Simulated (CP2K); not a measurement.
## Core excitations of tetrachloroethylene

Where do the core excitations of tetrachloroethylene lie (C K edge), and which settings decide that?

Calculated with CP2K 2026.2; linear-response TDDFT with core-valence separation, all-electron GAPW.

## 1. Set-up

Bond lengths: Cl1–C2 1.738 Å, C2–Cl3 1.738 Å, C2–C4 1.344 Å, C4–Cl5 1.738 Å, C4–Cl6 1.738 Å. Angles: Cl1–C2–Cl3 114.8°, Cl1–C2–C4 122.6°, Cl3–C2–C4 122.6°, C2–C4–Cl5 122.6°, C2–C4–Cl6 122.6°, Cl5–C4–Cl6 114.8°.

## 2. Geometry

The start structure is a rough guess, built from the bonding pattern.

Input file run.inp:

```
&GLOBAL
  PROJECT mol
  RUN_TYPE GEO_OPT
  PRINT_LEVEL LOW
  PREFERRED_DIAG_LIBRARY SCALAPACK
&END GLOBAL
&MOTION
  &GEO_OPT
    OPTIMIZER BFGS
    MAX_ITER 60
    MAX_FORCE 6.0E-4
    MAX_DR 6.0E-3
    RMS_DR 3.0E-3
  &END GEO_OPT
&END MOTION
&FORCE_EVAL
  &DFT
    BASIS_SET_FILE_NAME BASIS_MOLOPT_UZH
    POTENTIAL_FILE_NAME POTENTIAL_UZH
    CHARGE 0
    &MGRID
      CUTOFF 320
      REL_CUTOFF 40
    &END MGRID
    &SCF
      EPS_SCF 1.0E-6
      MAX_SCF 60
    &END SCF
    &XC
      &XC_FUNCTIONAL PBE
      &END XC_FUNCTIONAL
    &END XC
  &END DFT
  &SUBSYS
    &CELL
      ABC 11 11 11
      PERIODIC XYZ
    &END CELL
    &TOPOLOGY
      &CENTER_COORDINATES
      &END CENTER_COORDINATES
    &END TOPOLOGY
    &COORD
      Cl   -1.977800    0.849700    0.312700
      C    -0.336100    0.554800   -0.176000
      Cl    0.368800    1.805900   -1.155200
      C     0.336100   -0.554800    0.176000
      Cl    1.977800   -0.849700   -0.312700
      Cl   -0.368800   -1.805900    1.155200
    &END COORD
    &KIND Cl
      BASIS_SET TZV2P-MOLOPT-PBE-GTH-q7
      POTENTIAL GTH-PBE-q7
    &END KIND
    &KIND C
      BASIS_SET TZV2P-MOLOPT-PBE-GTH-q4
      POTENTIAL GTH-PBE-q4
    &END KIND
  &END SUBSYS
&END FORCE_EVAL
```

On the command line:

```
OMP_NUM_THREADS=2 cp2k.psmp -i run.inp -o run.out
```

Numbers of over 12 decimals in the logs are rounded to 6 here.

Output:

```text
 [... set-up and first SCF ...]
    12 DIIS/Diag.  0.45E-06    0.8     0.00000031       -71.2607065640 -6.30E-12
  *** SCF run converged in    12 steps ***
  Electronic density on regular grids:        -36.0000000000       -0.0000000000
  Core density on regular grids:               35.9999999970       -0.0000000030
  Total charge density on r-space grids:       -0.0000000030
  Total charge density g-space grids:          -0.0000000030
  Overlap energy of the core charge distribution:               7.29986e-07
[...]
Total charge density on r-space grids:       -0.0000000031
  Total charge density g-space grids:          -0.0000000031
  Overlap energy of the core charge distribution:               5.79231e-07
  Self energy of the core charge distribution:               -161.470139
  Core Hamiltonian energy:                                     39.051222
  Hartree energy:                                              66.194800
  Exchange-correlation energy:                                -15.037302
  Total energy:                                               -71.261418
 ENERGY| Total FORCE_EVAL ( QS ) energy [hartree]            -71.261418
```

The job ended after 41 s (2 threads of Arm Neoverse V1, shared host; peak memory 0.73 GiB).

The optimisation converged. Bond lengths (Å): Cl1–C2 1.720, C2–Cl3 1.720, C2–C4 1.356, C4–Cl5 1.720, C4–Cl6 1.720.

## 3. C K edge, PBEh(45%), aug-pc-1

One atom of each bonding pattern is excited: C2 (bonded to C and 2 Cl), counted 2 times.

Input file run.inp:

```
&GLOBAL
  PROJECT mol
  RUN_TYPE ENERGY
  PRINT_LEVEL LOW
  PREFERRED_DIAG_LIBRARY SCALAPACK
&END GLOBAL
&FORCE_EVAL
  &DFT
    BASIS_SET_FILE_NAME EMSL_BASIS_SETS
    POTENTIAL_FILE_NAME POTENTIAL
    AUTO_BASIS RI_XAS MEDIUM
    CHARGE 0
    &MGRID
      CUTOFF 300
      REL_CUTOFF 50
      NGRIDS 5
    &END MGRID
    &QS
      METHOD GAPW
    &END QS
    &POISSON
      PERIODIC NONE
      PSOLVER WAVELET
    &END POISSON
    &SCF
      SCF_GUESS ATOMIC
      EPS_SCF 1.0E-07
      MAX_SCF 60
    &END SCF
    &XC
      &XC_FUNCTIONAL
        &HYB_GGA_XC_PBEH
          _BETA 0.45
        &END HYB_GGA_XC_PBEH
      &END XC_FUNCTIONAL
      &HF
        FRACTION 0.45
        &MEMORY
          MAX_MEMORY 3000
        &END MEMORY
      &END HF
    &END XC
    &XAS_TDP
      &DONOR_STATES
        DEFINE_EXCITED BY_INDEX
        ATOM_LIST 2
        STATE_TYPES 1s
        N_SEARCH 22
        LOCALIZE
      &END DONOR_STATES
      TAMM_DANCOFF T
      N_EXCITED 30
      GRID C 150 200
      &KERNEL
        RI_REGION 3
        &XC_FUNCTIONAL
          &HYB_GGA_XC_PBEH
            _BETA 0.45
          &END HYB_GGA_XC_PBEH
        &END XC_FUNCTIONAL
        &EXACT_EXCHANGE
          FRACTION 0.45
        &END EXACT_EXCHANGE
      &END KERNEL
    &END XAS_TDP
    &LOCALIZE
    &END LOCALIZE
  &END DFT
  &SUBSYS
    &CELL
      ABC 12 12 12
      PERIODIC NONE
    &END CELL
    &TOPOLOGY
      &CENTER_COORDINATES
      &END CENTER_COORDINATES
    &END TOPOLOGY
    &COORD
      Cl   -1.963779    0.840535    0.311512
      C    -0.339698    0.558875   -0.178471
      Cl    0.367929    1.790853   -1.147278
      C     0.339698   -0.558875    0.178471
      Cl    1.963779   -0.840535   -0.311512
      Cl   -0.367929   -1.790853    1.147278
    &END COORD
    &KIND Cl
      BASIS_SET aug-pc-1
      POTENTIAL ALL
    &END KIND
    &KIND C
      BASIS_SET aug-pc-1
      POTENTIAL ALL
    &END KIND
  &END SUBSYS
&END FORCE_EVAL
```

Output:

```text
[banner, memory and clock lines left out]
 [... set-up lines ...]
 [... banner ...]
 TOTAL NUMBERS AND MAXIMUM NUMBERS
  Total number of            - Atomic kinds:                                   2
                             - Atoms:                                          6
                             - Shell sets:                                    48
                             - Shells:                                        62
                             - Primitive Cartesian functions:                122
                             - Cartesian basis functions:                    166
                             - Spherical basis functions:                    154
  Maximum angular momentum of the orbital basis functions:                     2
 SCF PARAMETERS         Density guess:                                    ATOMIC
                        max_scf:                                              60
                        max_scf_history:                                       0
                        max_diis:                                              4
                        eps_scf:                                        1.00E-07
                        eps_scf_history:                                0.00E+00
                        eps_diis:                                       1.00E-01
                        eps_eigval:                                     1.00E-05
                        level_shift [a.u.]:                             0.000000
                        Mixing method:                           DIRECT_P_MIXING
                        No outer SCF
 Extrapolation method: initial_guess
 Number of electrons:                                                         80
 Number of occupied orbitals:                                                 40
 Number of molecular orbitals:                                                40
 Number of orbital functions:                                                154
 Number of independent orbital functions:                                    154
 SCF WAVEFUNCTION OPTIMIZATION
  Step     Update method      Time    Convergence         Total energy    Change
     1 P_Mix/Diag. 0.40E+00   12.2     0.75684171     -1917.7272464541 -1.92E+03
     2 P_Mix/Diag. 0.40E+00    2.0     0.49434042     -1917.0713320663  6.56E-01
     3 P_Mix/Diag. 0.40E+00    2.0     0.30341879     -1916.7502709559  3.21E-01
     4 P_Mix/Diag. 0.40E+00    2.0     0.18168739     -1916.5845529879  1.66E-01
     5 P_Mix/Diag. 0.40E+00    2.0     0.10630603     -1916.4951388425  8.94E-02
     6 P_Mix/Diag. 0.40E+00    2.1     0.06081819     -1916.4452313864  4.99E-02
     7 DIIS/Diag.  0.24E-02    2.1     0.02721243     -1916.4166916977  2.85E-02
     8 DIIS/Diag.  0.12E-03    2.1     0.00030498     -1916.3760394348  4.07E-02
     9 DIIS/Diag.  0.44E-04    2.1     0.00014680     -1916.3760395541 -1.19E-07
    10 DIIS/Diag.  0.37E-04    2.1     0.00005500     -1916.3760395648 -1.07E-08
    11 DIIS/Diag.  0.92E-05    2.1     0.00001363     -1916.3760395680 -3.21E-09
    12 DIIS/Diag.  0.13E-05    2.0     0.00000407     -1916.3760395683 -3.40E-10
    13 DIIS/Diag.  0.16E-05    2.0     0.00000214     -1916.3760395683 -2.27E-12
    14 DIIS/Diag.  0.24E-06    2.0     0.00000012     -1916.3760395683 -7.28E-12
    15 DIIS/Diag.  0.67E-07    2.0     0.00000012     -1916.3760395683  9.09E-13
    16 DIIS/Diag.  0.58E-08    2.0     0.00000001     -1916.3760395683 -1.82E-12
  *** SCF run converged in    16 steps ***
  Electronic density on regular grids:        -47.2835750198       32.7164249802
  Core density on regular grids:               80.0000000000        0.0000000000
  Hard and soft densities (Lebedev):         -174.6500412069     -141.9336180645
  Total Rho_soft + Rho1_hard - Rho1_soft      -79.9999981622
  Total charge density (r-space):               0.0000018378
  Total Rho_soft + Rho0_soft (g-space):        -0.0000004938
  Overlap energy of the core charge distribution:               3.09288e-06
  Self energy of the core charge distribution:               -853.595199
  Core Hamiltonian energy:                                  -1077.575851
  Hartree energy:                                             151.891873
  Exchange-correlation energy:                                -15.064814
  Hartree-Fock Exchange energy:                               -54.214353
  GAPW| Exc from hard and soft atomic rho1:                   -53.980044
  GAPW| local Eh = 1 center integrals:                        -13.837655
  Total energy:                                             -1916.376040
  !===========================================================================!
  !                              XAS TDP                                      !
  !    Starting TDDFPT driven X-rays absorption spectroscopy calculations     !
  !===========================================================================!
  # Create and initialize the XAS_TDP environment
 LOCALIZE| The spread relative to a set of orbitals is computed
 LOCALIZE| Orbitals to be localized: Those with index between          1 and       22
 LOCALIZE| Spread defined by the Berry phase operator
 LOCALIZE| Optimal unitary transformation generated by Jacobi algorithm
  XAS_TDP| Reference calculation: Restricted Closed-Shell Kohn-Sham
  XAS_TDP| Tamm-Dancoff Approximation (TDA): On
  XAS_TDP| Transition Dipole Representation: VELOCITY
  XAS_TDP| EPS_PGF_XAS: 1.0E-05 (= EPS_PGF_ORB)
  XAS_TDP| EPS_FILTER: 1.0E-10
  XAS_TDP| Radial Grid(s) Info: Kind,  na,  nr
                                   C, 150, 200
  XAS_TDP| RI Region's Radius:  3.00 Ang
  XAS_TDP| XC Kernel Functional(s) used for the kernel:
 [... set-up lines ...]
  XAS_TDP| Exact Exchange Kernel: Yes
  EXACT_EXCHANGE| Scale: 0.450
  EXACT_EXCHANGE| Potential : Coulomb
  EXACT_EXCHANGE| EPS_SCREENING: 1.0E-08
  XAS_TDP| Overlap matrix occupation:  1.00
  # Localizing core orbitals for better identification
    Spread Functional     sum_in -w_i ln(|z_in|^2)    sum_in w_i(1-|z_in|^2)
                          sum_in w_i(1-|z_in|^2)/n
    Initial Spread (Berry) :               371.4210355534      249.0098549914
                                            11.3186297723
    Localization by iterative Jacobi rotation
    Localization  for spin   1 converged in   3227 iterations
    Spread Functional     sum_in -w_i ln(|z_in|^2)    sum_in w_i(1-|z_in|^2)
                          sum_in w_i(1-|z_in|^2)/n
    Total Spread (Berry) :                   2.9395925558        2.9334905473
                                             0.1333404794
  # Diagonalize localized MOs wrt the KS matrix in the subspace of each excited
    atom for better donor state identification.
  # Assign the relevant subset of the   22  lowest energy MOs to excited atoms
                    Associated    Associated        Distance to   MO spread (Ang^2)
  Spin  MO index    atom index     atom kind    MO center (Ang)   -w_i ln(|z_ij|^2)
     1         6             2             C          4.079E-05           2.771E-02
  # Integrating the xc kernel on the atomic grids ...
      Excited atom, natoms in RI_REGION:
                 2                    6
  # Computing the RI 3-center Coulomb integrals ...
  # Computing the RI 3-center Exchange integrals for batch    1(/   1) of 1 atoms of kind: C
  # Start of calculations for donor state of type 1s for atom   2 of kind C
    The following localized MO(s) have been associated with the donor state(s)
    based on the overlap with the components of a minimal STO basis:
                                             Spin   MO index     overlap(sum)
                                                1          6          0.99256
    The next best overlap for spin 1 is 0.00000 for MO with index    1
    Mulliken population analysis retricted to the associated MO(s) yields:
                                                  Spin  MO index     charge
                                                     1         6      0.992
    Calculations done:
    First singlet XAS excitation energy (eV):                283.395286
  !===========================================================================!
  !     End of TDDFPT driven X-rays absorption spectroscopy calculations      !
  !===========================================================================!
 ENERGY| Total FORCE_EVAL ( QS ) energy [hartree]          -1916.376040
```

Wall time 54 s (2 threads); peak memory 1.5 GiB.

154 basis functions. The leading line of an atom is its first one with 35 % of the strongest within 2.5 eV of its lowest line over the strength cut. The first lines with a strength over 0.0015, states within 0.01 eV together:

```tsv
atom	energy (eV)	states	strength, one atom
C2 (bonded to C and 2 Cl), 2 alike	283.39	1	0.0574
	284.77	1	0.0592
	285.20	1	0.0297
	287.45	1	0.0038
	289.42	1	0.0108
	289.54	1	0.0017
	290.58	1	0.0022
```

On this uncorrected scale the thresholds (GW2X ionisation energy less its shift, from the run below) lie at C2 289.8 eV; lines above them are discretised continuum.

Broadened with Gaussians of full width 0.5 eV, alike atoms added (oscillator strength per eV; rows of zeros left out):

```tsv
E (eV)	sum
282.75	0.002
283.00	0.039
283.25	0.170
283.50	0.190
283.75	0.054
284.00	0.004
284.25	0.012
284.50	0.101
284.75	0.233
285.00	0.195
285.25	0.125
285.50	0.041
285.75	0.004
287.00	0.001
287.25	0.009
287.50	0.014
287.75	0.005
288.00	0.001
289.00	0.007
289.25	0.035
289.50	0.048
289.75	0.019
290.00	0.003
290.25	0.003
290.50	0.013
290.75	0.038
291.00	0.052
291.25	0.027
291.50	0.016
291.75	0.017
292.00	0.011
292.25	0.012
292.50	0.041
292.75	0.053
293.00	0.028
293.25	0.009
293.50	0.003
```

## 4. GW2X correction, C K edge

Changed: GW2X switched on. The orbitals of the earlier run with this functional and basis are copied in, so most of the SCF is skipped.

run.inp, as its differences from that of step 3:

```diff
@@ -25,3 +25,3 @@
     &SCF
-      SCF_GUESS ATOMIC
+      SCF_GUESS RESTART
       EPS_SCF 1.0E-07
@@ -64,2 +64,4 @@
       &END KERNEL
+      &GW2X
+      &END GW2X
     &END XAS_TDP
```

Output:

```text
 [... SCF ...]
 Total energy:                                             -1916.376040
 [...]
  # Start of calculations for donor state of type 1s for atom   2 of kind C
    The following localized MO(s) have been associated with the donor state(s)
    based on the overlap with the components of a minimal STO basis:
                                             Spin   MO index     overlap(sum)
                                                1          6          0.99256
    The next best overlap for spin 1 is 0.00000 for MO with index    1
    Mulliken population analysis retricted to the associated MO(s) yields:
                                                  Spin  MO index     charge
                                                     1         6      0.992
    - GW2X correction for donor MO with spin  1 and MO index    6:
                             iteration                convergence (eV)
                                     1                       12.024523
                                     2                        2.757533
                                     3                        0.055041
                                     4                        0.000019
      Final GW2X shift for this donor MO (eV):   4.201841
    Calculations done:
    First singlet XAS excitation energy (eV):                287.597127
    Ionization potentials for XPS (GW2X):                    293.979984
  !===========================================================================!
  !     End of TDDFPT driven X-rays absorption spectroscopy calculations      !
  !===========================================================================!
 ENERGY| Total FORCE_EVAL ( QS ) energy [hartree]          -1913.593168
```

Wall time 25 s (2 threads); peak memory 1.5 GiB; 40 s of CPU time.

The closing ENERGY line (-1913.593 Ha) differs from the SCF total energy (-1916.376 Ha); it is printed after the GW2X step and isn't used here.

Against PBEh(45%) in aug-pc-1, the leading line moves by +4.21 eV, to 287.60 eV.

```tsv
atom	GW2X shift (eV)	core ionisation energy (eV)	leading line (eV)	term value (eV)
C2	4.20	293.98	287.60	6.38
```

## 5. Another functional, C K edge

Changed: functional from PBEh(45%) to PBE.

run.inp, as its differences from that of step 3:

```diff
@@ -31,12 +31,5 @@
       &XC_FUNCTIONAL
-        &HYB_GGA_XC_PBEH
-          _BETA 0.45
-        &END HYB_GGA_XC_PBEH
+        &PBE
+        &END PBE
       &END XC_FUNCTIONAL
-      &HF
-        FRACTION 0.45
-        &MEMORY
-          MAX_MEMORY 3000
-        &END MEMORY
-      &END HF
     &END XC
@@ -56,9 +49,5 @@
         &XC_FUNCTIONAL
-          &HYB_GGA_XC_PBEH
-            _BETA 0.45
-          &END HYB_GGA_XC_PBEH
+          &PBE
+          &END PBE
         &END XC_FUNCTIONAL
-        &EXACT_EXCHANGE
-          FRACTION 0.45
-        &END EXACT_EXCHANGE
       &END KERNEL
```

Output:

```text
 [... SCF ...]
 Total energy:                                             -1916.144841
 [...]
  # Start of calculations for donor state of type 1s for atom   2 of kind C
    The following localized MO(s) have been associated with the donor state(s)
    based on the overlap with the components of a minimal STO basis:
                                             Spin   MO index     overlap(sum)
                                                1          6          0.98957
    The next best overlap for spin 1 is 0.00000 for MO with index    1
    Mulliken population analysis retricted to the associated MO(s) yields:
                                                  Spin  MO index     charge
                                                     1         6      0.989
    Calculations done:
    First singlet XAS excitation energy (eV):                270.965150
  !===========================================================================!
  !     End of TDDFPT driven X-rays absorption spectroscopy calculations      !
  !===========================================================================!
 ENERGY| Total FORCE_EVAL ( QS ) energy [hartree]          -1916.144841
```

Elapsed: 41 s, on 2 threads; peak memory 1.1 GiB; 58 s of CPU time.

Against PBEh(45%) in aug-pc-1, the leading line moves by -12.43 eV, to 270.96 eV; the strength of C2's goes from 0.0574 to 0.0349. The next line of C2 over the strength cut lies 0.32 eV higher, against 1.38.

(Part 1 of 2 ends here.)

[Banner, clock and machine lines of the logs are left out without a mark of their own.]

[Logs are printed without paths, hosts, clocks, repeated set-up lines and the standing remarks that a program may print on its own settings, such as how far it seeks lower states.]

[Hosts, paths, dates, database ids (printed as entryN), source tags and the programs' standing remarks are cut or masked in the printed files.]
